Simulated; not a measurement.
## The F-GaN-H chair monolayer under a gate

Wanted: Fermi level and gate voltage of the F-GaN-H chair monolayer as it is charged.

Calculated with an electronic-structure code; plane-wave DFT, PBE-D3(BJ), built-in PAW.

## Step 1: The structure

The cell holds 4 atoms: 1 H, 1 N, 1 Ga and 1 F. Cell: a = 3.184 Å, b = 3.184 Å, c = 37.953 Å, α = 90.0°, β = 90.0°, γ = 120.0°. Vacuum lies along c.

As a file:

```cif
data_structure
_symmetry_space_group_name_H-M 'P 1'
_symmetry_Int_Tables_number 1
_cell_length_a 3.1845
_cell_length_b 3.1845
_cell_length_c 37.9533
_cell_angle_alpha 90.000
_cell_angle_beta 90.000
_cell_angle_gamma 120.000
_cell_volume 333.32
loop_
_atom_site_label
_atom_site_type_symbol
_atom_site_fract_x
_atom_site_fract_y
_atom_site_fract_z
_atom_site_occupancy
H1 H 0.66667 0.33333 0.45451 1
N2 N 0.66667 0.33333 0.48138 1
Ga3 Ga 0.33333 0.66667 0.49833 1
F4 F 0.33333 0.66667 0.54549 1
```

## Step 2: Relaxing the slab

The starting cell is a guess, so the in-plane lattice and the atoms are relaxed first, with the slab cut off from its images along the normal.

The input, input.yaml:

```yaml
crystal:
  lattice:
    - [3.1845, 0.0, 0.0]
    - [-1.59225, 2.7578578984, 0.0]
    - [0.0, 0.0, 37.9533333354]
  atoms:
    - { symbol: H, position: [0.6666666667, 0.3333333333, 0.4545055331] }
    - { symbol: "N", position: [0.6666666667, 0.3333333333, 0.4813806429] }
    - { symbol: Ga, position: [0.3333333333, 0.6666666667, 0.498331284] }
    - { symbol: F, position: [0.3333333333, 0.6666666667, 0.5454944669] }
  periodic: [true, true, false]
kpoints:
  mp_grid: { grid: [12, 12, 1] }
hamiltonian:
  xc: pbe
  dispersion: d3bj
scf:
  occupations: { method: fermi_dirac, width: 0.05 }
  convergence: { dr2_threshold: 1.0e-09 }
relax:
  f_tol: 0.004
  max_steps: 90
  cell: {}
output:
  write_potential: true
  write_density: true
  volumetric_format: npy
```

On the command line:

```bash
dft run input.yaml --threads 4 --pin off --max-ram 6144MiB --backend cpu --events-out ev --progress --plain --runs-dir out
```

Numbers of over 12 decimals in the logs are rounded to 6 here.

The log of the run:

```text
Warning: relax.cell: scf.convergence.dr2_threshold = 1e-9 eV is looser than the 2.21004026171e-10 eV advised for a relaxation that steers and ends on the stress (1e-10 eV for each atom of the cell: 4, times the square of relax.cell.stress_2d_tol = 0.05 N/m over 13.5 Å (the atoms' height at the walk's start and 5 Å past either face), 3.717e-2 GPa, over a crystal's default 0.05). What an SCF threshold leaves in a stress goes as its square root, and in the free energy as the threshold itself, and one threshold admits the most on a small cell: [figures from the program's tests cut] Set scf.convergence.dr2_threshold to 2.21004026171e-10 eV or tighter. [rest of the remark cut]
Engine: dft, x86_64-unknown-linux-gnu
Pseudopotentials: kind: paw
Pseudopotential: H, paw, valence charge 1, recommended cutoff 420 eV (normal), H.paw
Pseudopotential: N, paw, valence charge 5, recommended cutoff 420 eV (normal), N.paw
Pseudopotential: Ga, paw, valence charge 13, recommended cutoff 420 eV (normal), Ga.paw
Pseudopotential: F, paw, valence charge 7, recommended cutoff 420 eV (normal), F.paw
Functional definition: PBE
  parameter kappa = 0.804
  parameter beta = 0.066725
  exchange = pbe_x(kappa = kappa, mu = beta*pi^2/3)
  correlation = pbe_c(beta = beta)
Crystal: 4 atoms, lattice volume = 333.321 Å³
Basis set: ecut = 420 eV, 6547 PW (Γ), exchange–correlation on 48×48×512 points (8 copies of the dense FFT grid, shifted against one another)
Bands: 17, of which v1, the nominal top of the filled ones, is band 13 counted from 1 (12 counted from 0)
Symmetry: 6 space group operations
Space group: P3m1 (ITA 156), of the structure as read, at distance tolerance 6.9e-5 Å
k-points: 19 of 144 (time reversal used)
Non-local potential: H, projectors of the file, l = 0: 2, l = 1: 1
Non-local potential: N, projectors of the file, l = 0: 2, l = 1: 2, l = 2: 1
Non-local potential: Ga, projectors of the file, l = 0: 2, l = 1: 2, l = 2: 3, l = 3: 1
Non-local potential: F, projectors of the file, l = 0: 2, l = 1: 2, l = 2: 1
PAW form: soft (Blöchl's): semilocal exchange-correlation on the pseudo side does not see the compensation charge
PAW one-centre angular grid: H, 110 points (default); XC on 64 Gauss nodes
PAW one-centre angular grid: N, 110 points (default); XC on 64 Gauss nodes
PAW one-centre angular grid: Ga, 590 points (default); XC on 64 Gauss nodes
PAW one-centre angular grid: F, 110 points (default); XC on 64 Gauss nodes
Initial density: superposition of atomic densities (neutral atoms: chi_scale 0, normalization atom), corrected by the library's trained network
Initial wavefunctions: pseudopotential atomic-orbital guess
Functional: x = pbe(κ = 0.804, μ = 0.219515), c = pbe(β = 0.066725)
SCF iter   1: F=—  HF=-4992.630311 eV  |F-HF|=—  |Δ(HF+E_count)|=         —  Δρ=1.16e-3  dr2=7.93e-3  ethr=1.77e-3  ⟨swp⟩=9.4  Hψ=2326  notcnv=0
preconditioner: auto → Resta (q_TF=auto, 1.783 Å⁻¹)  ε∞=1.5  [insulator: Δε(μ)=1.817 eV  Ē_g=14.767 eV  σ=0.050 eV  W_gap=1.00  n_scr=20 (ndim 8)  ℏωp=10.4 eV  f_vac=0.842  D(μ)=0.00/eV (n_scr^D=0)  ε∞_Penn≈1.5  vacuum switching on, ρ_ref=1.6e-2 e/Å³]
SCF iter   2: F=—  HF=-4992.632038 eV  |F-HF|=—  |Δ(HF+E_count)|=   1.73e-3  Δρ=7.34e-4  dr2=2.32e-3  ethr=3.05e-5  ⟨swp⟩=3.3  Hψ=933  notcnv=0
SCF iter   3: F=—  HF=-4992.632598 eV  |F-HF|=—  |Δ(HF+E_count)|=   5.61e-4  Δρ=6.73e-4  dr2=1.83e-3  ethr=8.93e-6  ⟨swp⟩=2.5  Hψ=665  notcnv=0
SCF iter   4: F=—  HF=-4992.632388 eV  |F-HF|=—  |Δ(HF+E_count)|=   2.11e-4  Δρ=1.86e-4  dr2=9.37e-5  ethr=7.04e-6  ⟨swp⟩=3.1  Hψ=665  notcnv=0
SCF iter   5: F=—  HF=-4992.632348 eV  |F-HF|=—  |Δ(HF+E_count)|=   3.99e-5  Δρ=3.57e-5  dr2=3.11e-6  ethr=3.60e-7  ⟨swp⟩=3.2  Hψ=651  notcnv=0
SCF iter   6: F=—  HF=-4992.632356 eV  |F-HF|=—  |Δ(HF+E_count)|=   7.79e-6  Δρ=1.20e-5  dr2=3.50e-7  ethr=1.20e-8  ⟨swp⟩=2.9  Hψ=638  notcnv=0
SCF iter   7: F=—  HF=-4992.632356 eV  |F-HF|=—  |Δ(HF+E_count)|=   8.05e-7  Δρ=3.98e-6  dr2=3.39e-8  ethr=1.35e-9  ⟨swp⟩=2.9  Hψ=609  notcnv=0
SCF iter   8: F=—  HF=-4992.632356 eV  |F-HF|=—  |Δ(HF+E_count)|=   3.46e-8  Δρ=1.38e-6  dr2=3.46e-9  ethr=1.31e-10  ⟨swp⟩=2.7  Hψ=647  notcnv=0
SCF iter   9: F=-4992.632356 eV  HF=-4992.632356 eV  |F-HF|=1.24e-10  |Δ(HF+E_count)|=   4.82e-9  Δρ=4.15e-7  dr2=3.15e-10  ethr=3.85e-12  ⟨swp⟩=10.6  Hψ=2424  notcnv=0
SCF 1 converged in 9 iterations: F = -4992.632356 eV  dr2 = 3.15e-10
  greatest PAW one-centre occupation: 0.996 electrons in one spin orbital (limit 2), on the Ga atom at site 2 (counted from 0), in its partial waves of l = 2
relax step   1: F+E_penalty+E_count = -4992.63235649 eV  Δ(F+E_penalty+E_count) = +0.000e0 eV  max|allowed force component| = 2.117e0 eV/Å  Δτ_max = 0.0000 Å  P = +3.084 N/m  Ω = 333.321 Å³  fix = [c, alpha, beta]  reactions: c +0.000 N/m  (9 SCF iters, accepted)
Crystal: 4 atoms, lattice volume = 338.557 Å³
Basis set: ecut = 420 eV, 6715 PW (Γ), exchange–correlation on 48×48×512 points (8 copies of the dense FFT grid, shifted against one another)
Initial density: handed on by an earlier stage of this run
Initial wavefunctions: those handed on with the density
iter 1 solved again at ethr=6.13e-5 eV; its pass at ethr=3.10e-3 eV (dr2=1.59e-2 eV) is discarded
SCF iter   1: F=—  HF=-4992.699117 eV  |F-HF|=—  |Δ(HF+E_count)|=         —  Δρ=1.84e-3  dr2=1.60e-2  ethr=6.13e-5  ⟨swp⟩=1.9  Hψ=2259  notcnv=0
preconditioner: auto → Resta (q_TF=auto, 1.779 Å⁻¹)  ε∞=1.5  [insulator: Δε(μ)=1.846 eV  Ē_g=14.456 eV  σ=0.050 eV  W_gap=1.00  n_scr=20 (ndim 8)  ℏωp=10.3 eV  f_vac=0.845  D(μ)=0.00/eV (n_scr^D=0)  ε∞_Penn≈1.5  vacuum switching on, ρ_ref=1.5e-2 e/Å³]
SCF iter   2: F=—  HF=-4992.695055 eV  |F-HF|=—  |Δ(HF+E_count)|=   4.06e-3  Δρ=1.16e-3  dr2=2.53e-3  ethr=6.13e-5  ⟨swp⟩=3.3  Hψ=731  notcnv=0
SCF iter   3: F=—  HF=-4992.694576 eV  |F-HF|=—  |Δ(HF+E_count)|=   4.79e-4  Δρ=4.50e-4  dr2=5.33e-4  ethr=9.72e-6  ⟨swp⟩=2.7  Hψ=655  notcnv=0
SCF iter   4: F=—  HF=-4992.694522 eV  |F-HF|=—  |Δ(HF+E_count)|=   5.42e-5  Δρ=2.79e-4  dr2=1.49e-4  ethr=2.05e-6  ⟨swp⟩=2.8  Hψ=511  notcnv=0
SCF iter   5: F=—  HF=-4992.694502 eV  |F-HF|=—  |Δ(HF+E_count)|=   1.96e-5  Δρ=7.46e-5  dr2=9.50e-6  ethr=5.74e-7  ⟨swp⟩=2.6  Hψ=701  notcnv=0
SCF iter   6: F=—  HF=-4992.694448 eV  |F-HF|=—  |Δ(HF+E_count)|=   5.40e-5  Δρ=1.87e-5  dr2=9.60e-7  ethr=3.66e-8  ⟨swp⟩=2.6  Hψ=612  notcnv=0
SCF iter   7: F=—  HF=-4992.694451 eV  |F-HF|=—  |Δ(HF+E_count)|=   2.29e-6  Δρ=5.78e-6  dr2=5.27e-8  ethr=3.69e-9  ⟨swp⟩=3.2  Hψ=680  notcnv=0
[...]
relax step   4: F+E_penalty+E_count = -4992.70911079 eV  Δ(F+E_penalty+E_count) = -1.010e-4 eV  max|allowed force component| = 8.722e-3 eV/Å  Δτ_max = 0.0044 Å  P = +0.024 N/m  Ω = 345.401 Å³  energy of the carried Pulay correction = -6.535e-3 eV  fix = [c, alpha, beta]  reactions: c +0.000 N/m  (7 SCF iters, accepted)
[...]
relax step   5: F+E_penalty+E_count = -4992.70902682 eV  Δ(F+E_penalty+E_count) = +8.397e-5 eV  max|allowed force component| = 1.957e-3 eV/Å  Δτ_max = 0.0006 Å  P = +0.004 N/m  Ω = 345.578 Å³  energy of the carried Pulay correction = -6.629e-3 eV  fix = [c, alpha, beta]  reactions: c +0.000 N/m  (6 SCF iters, accepted)
[...]
relax step   6: F+E_penalty+E_count = -4992.71739572 eV  Δ(F+E_penalty+E_count) = -8.369e-3 eV  max|allowed force component| = 1.314e-3 eV/Å  Δτ_max = 0.0000 Å  P = +0.181 N/m  Ω = 345.578 Å³  fix = [c, alpha, beta]  reactions: c +0.000 N/m  stress off target by 1.81e-1 N/m on what of the cell is left free  SCF on the basis re-selected at this cell (its energy is not comparable with the rows above)  (9 SCF iters)
[...]
relax step   7: F+E_penalty+E_count = -4992.71699517 eV  Δ(F+E_penalty+E_count) = +4.006e-4 eV  max|allowed force component| = 2.132e-3 eV/Å  Δτ_max = 0.0009 Å  P = +0.013 N/m  Ω = 346.639 Å³  energy of the carried Pulay correction = -5.696e-4 eV  fix = [c, alpha, beta]  reactions: c +0.000 N/m  (7 SCF iters, accepted)
iter 1 solved again at ethr=9.43e-7 eV; its pass at ethr=3.10e-3 eV (dr2=2.45e-4 eV) is discarded
SCF iter   1: F=—  HF=-4992.716821 eV  |F-HF|=—  |Δ(HF+E_count)|=         —  Δρ=3.52e-5  dr2=1.64e-7  ethr=9.43e-7  ⟨swp⟩=4.9  Hψ=3459  notcnv=0
eigensolver tolerance schedule: the retry pair's looser diagonalisation over-reported the residual by 1497.03 of it (diagonalisation noise at 0.84 of the residual, at the tolerance the schedule requests for it); recorded, not acted on — ethr = c·dr2/N_el stays at c = 1.0e-1
preconditioner: auto → Resta (q_TF=auto, 1.772 Å⁻¹)  ε∞=1.5  [insulator: Δε(μ)=2.337 eV  Ē_g=14.597 eV  σ=0.050 eV  W_gap=1.00  n_scr=20 (ndim 8)  ℏωp=10.2 eV  f_vac=0.846  D(μ)=0.00/eV (n_scr^D=0)  ε∞_Penn≈1.5  vacuum switching on, ρ_ref=1.5e-2 e/Å³]
SCF iter   2: F=—  HF=-4992.717233 eV  |F-HF|=—  |Δ(HF+E_count)|=   4.12e-4  Δρ=1.75e-5  dr2=7.45e-8  ethr=6.29e-10  ⟨swp⟩=4.1  Hψ=933  notcnv=0
SCF iter   3: F=—  HF=-4992.717445 eV  |F-HF|=—  |Δ(HF+E_count)|=   2.12e-4  Δρ=8.49e-6  dr2=3.39e-8  ethr=2.86e-10  ⟨swp⟩=2.6  Hψ=592  notcnv=0
SCF iter   4: F=—  HF=-4992.717547 eV  |F-HF|=—  |Δ(HF+E_count)|=   1.02e-4  Δρ=1.43e-6  dr2=1.44e-9  ethr=1.31e-10  ⟨swp⟩=3.1  Hψ=681  notcnv=0
iter 5 met the thresholds in force, and the SCF goes on: an eigenvalue changes by 5.28 meV, over its tolerance of 1.06 meV (output.eigenvalues, Limitations)
SCF iter   5: F=-4992.717557 eV  HF=-4992.717556 eV  |F-HF|=5.79e-7  |Δ(HF+E_count)|=   8.72e-6  Δρ=2.31e-7  dr2=8.64e-11  ethr=3.85e-12  ⟨swp⟩=17.1  Hψ=3166  notcnv=0
iter 6 met the thresholds in force, and the SCF goes on: an eigenvalue changes by 5.08 meV, over its tolerance of 1.02 meV (output.eigenvalues, Limitations)
SCF iter   6: F=-4992.717557 eV  HF=-4992.717556 eV  |F-HF|=1.81e-7  |Δ(HF+E_count)|=   3.98e-7  Δρ=9.43e-8  dr2=1.30e-11  ethr=1.00e-12  ⟨swp⟩=8.8  Hψ=2242  notcnv=0
Mixer restart at iter 6: flushing history
SCF iter   7: F=-4992.717557 eV  HF=-4992.717557 eV  |F-HF|=1.06e-10  |Δ(HF+E_count)|=   1.81e-7  Δρ=4.81e-8  dr2=7.84e-12  ethr=1.00e-12  ⟨swp⟩=8.3  Hψ=2129  notcnv=0
SCF 8 converged in 7 iterations: F = -4992.717557 eV  dr2 = 7.84e-12
relax step   8: F+E_penalty+E_count = -4992.71755652 eV  Δ(F+E_penalty+E_count) = -5.614e-4 eV  max|allowed force component| = 1.946e-3 eV/Å  Δτ_max = 0.0000 Å  P = +0.018 N/m  Ω = 346.639 Å³  fix = [c, alpha, beta]  reactions: c +0.000 N/m  stress off target by 1.81e-2 N/m on what of the cell is left free  SCF on the basis re-selected at this cell (its energy is not comparable with the rows above)  (7 SCF iters)
basis re-selected at this cell: Δ(F+E_penalty+E_count) = -5.614e-4 eV, ΔP = +0.005 N/m vs the last step (what re-selecting the basis moved, of the pressure what is left beyond the Pulay correction that the steps carried, after the strain that the cell walked since its last selection, with what the two solves' SCF thresholds leave and, on support functions, any second-order correction that the steps lacked; it is no m [...]
WARN: The output density's exchange-correlation potential varies sharply where the density is thin. Do not read a vacuum level from v_tot or v_xc, or from such a field of the output density. On a cell that repeats whose density bears no net charge and no dipole along the vacuum's axis use v_es (v_loc + v_h of the components); under efield.dipole_correction with no amplitude use v_es + v_field, which holds any externa [...]
SCF converged after 7 iterations
an eigenvalue changed by more than its tolerance at an iteration that met the thresholds in force, so the SCF went on 2 times, its first undamped step at iteration 6: the last check found none over its tolerance
Free energy (F): -4992.717557 eV
Harris-Foulkes:  -4992.717557 eV  (|F-HF|=1.06e-10)
Internal energy: -4992.717557 eV  (E = F + TS)
E sigma→0 (E₀):  -4992.717557 eV
Fermi energy:    -6.126147 eV
--- Per-component energies (eV) ---
  E_band       = -415.478279
  E_kinetic    = 465.310793
  E_local      = -58406.469161  (includes V_loc(G=0)·N_el)
  E_nonlocal   = 550.739110
  E_hartree    = 28863.651519
  E_xc         = -215.813737
  E_vxc        = -245.597073  (∫ρ·V_xc dr)
  E_paw        = -2322.928024  (= ΣΔE_a)
  E_vpaw       = -506.765762  (= ΣTr[D̂ρ^β])
  E_aug_tail   = 0.000793  (compensation charges beyond the density's cutoff)
  E_ewald      = 26073.091938
  E_disp       = -0.300787  (pairwise vdW)
  E_smearing   = -0.000000  (= −TS)
  E_closure    = 0.000000  (closes the sum)
  Σ components = -4992.717557   (vs F -4992.717557, Δ=0.00e0)
--- Forces (eV/Å), atoms counted from 1 ---
  atom   1  H     -0.00000000    -0.00000000    -0.00180694
  atom   2  N      0.00000000     0.00000000     0.00194424
  atom   3  Ga    -0.00000000    -0.00000000    -0.00107967
  atom   4  F     -0.00000000    -0.00000000     0.00093420
  max |Σ_I F_I| component: 8.17e-6 eV/Å
--- 2D stress c σ (N/m, compression-positive) ---
        0.018129       0.000000      -0.000000
        0.000000       0.018129      -0.000000
       -0.000000      -0.000000       0.000000
  P = ½ c Tr σ = 0.0181 N/m
--- Band table (eV; the first three rows and the last of 19) ---
  k-point 0: bands = [... 9 lower, -8.0207, -8.0207, -7.3592, -7.3592, -5.0213 (-5.0213°), -3.6069 (-3.6489°?), -3.2740, -2.6667]
  k-point 1: bands = [... 9 lower, -8.3494, -8.1071, -7.5198, -7.3743, -4.7488 (-4.7488°), -3.4376 (-3.5069°?), -3.0899, -2.5083]
  k-point 2: bands = [... 9 lower, -8.8952, -8.3360, -7.7598, -7.4128, -4.2174 (-4.2174°), -2.9993, -2.5898, -2.0497]
  k-point 18: bands = [... 9 lower, -11.0432, -9.0916, -8.1015, -8.0416, 0.2902, 0.5657, 0.5747, 0.6926]
  ° read free of the cell's end (the report's vacuum.weakly_bound_levels)
  °? not known for the slab's own: over its row's bound_up_to_ev there, or no deeper under its free states than its continued_xc_part_ev in size
--- Relaxed structure (6 steps of the walk, 6 accepted, 2 SCFs on fresh bases) ---
  F+E_penalty+E_count = -4992.71755652 eV   max|allowed force component| = 1.946e-3 eV/Å   (the final SCF, on the basis selected at the relaxed cell)
  cell:  # Å, volume = 346.6385 Å³
    - [3.247492, 4.6623678925805934e-18, 0]
    - [-1.623746, 2.812411, 0]
    - [0, 0, 37.9533333354]
  atoms:
    - { symbol: H, position: [0.666667, 0.333333, 0.454420] }
    - { symbol: N, position: [0.666667, 0.333333, 0.481443] }
    - { symbol: Ga, position: [0.333333, 0.666667, 0.499093] }
    - { symbol: F, position: [0.333333, 0.666667, 0.544756] }
```

Run time: 19 s. Hardware: 4 threads of AMD EPYC 9R14 (Zen 4), shared host; peak memory 0.71 GiB.

The steps of the relaxation:

```
step  energy less that of the first step (eV)  largest force component (eV/Å)  volume (Å³)
   1                                   0.0000                          2.1169       333.32
   2                                  -0.0621                          0.9340       338.56
   3                                  -0.0767                          0.1417       344.74
   4                                  -0.0768                          0.0087       345.40
   5                                  -0.0767                          0.0020       345.58
  6*                                  -0.0850                          0.0013       345.58
   7                                  -0.0846                          0.0021       346.64
  8*                                  -0.0852                          0.0019       346.64
```

Relaxation steps marked * repeat the geometry before them on a plane-wave basis chosen anew for their cell, so energy and pressure can jump there.

The run keeps the 6 symmetry operations that it works with, so distortions that break them were not tested.

```
cell as run  before  after  change
      a (Å)   3.184  3.247  +2.0 %
      b (Å)   3.184  3.247  +2.0 %
```

The atoms that moved most (Å, along periodic axes as changes of fractional coordinates times the final cell, across vacuum about the mean position):

```
atom     dx     dy      dz  length
 Ga3  0.000  0.000   0.029   0.029
  F4  0.000  0.000  -0.028   0.028
```

Final coordinates:

```xyz
4
Lattice="3.2475 0.0000 0.0000 -1.6237 2.8124 0.0000 0.0000 0.0000 37.9533" Properties=species:S:1:pos:R:3
H     1.6237    0.9375   17.2468
N     1.6237    0.9375   18.2724
Ga    0.0000    1.8749   18.9422
F     0.0000    1.8749   20.6753
```

This step gave:

```yaml
gap_on_the_k_mesh: 2.338 eV
```

The lattice constant a goes from 3.184 to 3.247 Å.

(Part 1 of 3 ends here.)

[Logs are printed without paths, hosts, clocks, repeated set-up lines and the standing remarks that a program may print on its own settings, such as how far it seeks lower states.]

[Hosts, paths, dates, database ids (printed as entryN), source tags and the programs' standing remarks are cut or masked in the printed files.]

[Maps of the electrostatic potential energy from the program leave out the sawtooth potential of an applied field or a dipole correction, so their vacuum need not be flat; planar profiles and work functions include it.]
